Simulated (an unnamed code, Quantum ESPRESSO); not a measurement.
**Equation of state of fluorite ZrO2**

How stiff is fluorite ZrO2 under hydrostatic load? Each row scales the relaxed cell evenly and relaxes the atoms. The symmetry of the cell is held, so distortions that would lower it, which this phase may prefer, aren't tested. The phase is followed to these pressures whether or not it stays the stable one.

Calculated with Quantum ESPRESSO 7.5, PBEsol, GBRV 1.5 ultrasoft potentials, cutoff 680 eV, Fermi–Dirac smearing 0.02 eV, k-mesh 9×9×9, no spin polarisation, no spin-orbit coupling.

Reference cell, relaxed at zero pressure with PBEsol (Fm-3m): a = 3.5804 Å, b = 3.5804 Å, c = 3.5804 Å, α = 60.00°, β = 60.00°, γ = 60.00°.

```
atom       x       y       z
  Zr  0.0000  0.0000  0.0000
   O  0.2500  0.2500  0.2500
   O  0.7500  0.7500  0.7500
```

```
V (Å³/atom)    V/V0  P (GPa)  E − E0 (meV/atom)
    10.1695  0.9400   17.990               35.7
    10.3859  0.9600   11.354               15.6
    10.6023  0.9800    5.384                4.0
    11.0350  1.0200   −4.842                3.0
    11.4678  1.0600  −13.149               26.9
```

V0 = 10.8187 Å³ an atom, where the residual pressure P0 is +0.003 GPa. **Question.** Fit the Birch–Murnaghan law and give the pressure and the energy at V = 11.2514 Å³ an atom, a row left out above.

With the Eulerian strain f = ½[(V0/V)^(2/3) − 1] and F = (P − P0)/[3f(1 + 2f)^(5/2)], the third-order law is the line F = B0 + (3/2) B0 (B′ − 4) f.

```
       f  F (GPa)
 0.02106   256.81
 0.01380   256.22
 0.00678   255.77
−0.00656   254.63
−0.01905   253.60
```

A straight line through the 5 rows: the means are 0.003206 for f and 255.41 for F, Σ(Δx)² = 0.001034 and ΣΔxΔy = 0.08276, so the slope is 0.08276/0.001034 = 80.006 and the intercept 255.41 − (80.006)(0.003206) = 255.15.

Hence B0 = 255.1 GPa and B′ = 4 + (80.0)/(1.5 × 255.1) = 4.21. For the withheld volume f = −0.01290, F = 254.12 GPa and P = −9.21 GPa. The run itself gives −9.21 GPa, so the estimate misses by 0.00 GPa, a rounding's worth.

Integrating the same law gives E − E0 = (9/2) B0 V0 f²[1 + (B′ − 4) f] + P0(V0 − V), with 1 GPa Å³ = 6.2415 meV: 12.9 meV an atom. The run itself gives 12.1 meV, so the estimate misses by 0.8 meV; the fitted rows themselves lie up to 1.2 meV off the law.

The same fit over all rows at other levels or in other programs gives B0 = 255 GPa with PBEsol (Quantum ESPRESSO, PseudoDojo), 257 GPa with r2SCAN (unnamed code) and 271 GPa with LDA (Quantum ESPRESSO, GBRV).

Measured cost of this study's runs, whether or not they are used above (ZrO2, 3 atoms), on shared hosts:

| program | run | level | k-mesh | cutoff | hardware | runs | wall time |
| --- | --- | --- | --- | --- | --- | --- | --- |
| unnamed code | cell relaxation | r2SCAN | 9×9×9 | 600 eV | 4 threads of Arm Neoverse V1 | 1 | 4.5 s |
| unnamed code | relaxation of atoms and bands | r2SCAN | 9×9×9 | 600 eV | 4 threads of Arm Neoverse V1 | 7 | 3.5 to 4.3 s each |

[Logs are printed without paths, hosts, clocks, repeated set-up lines and the standing remarks that a program may print on its own settings, such as how far it seeks lower states.]
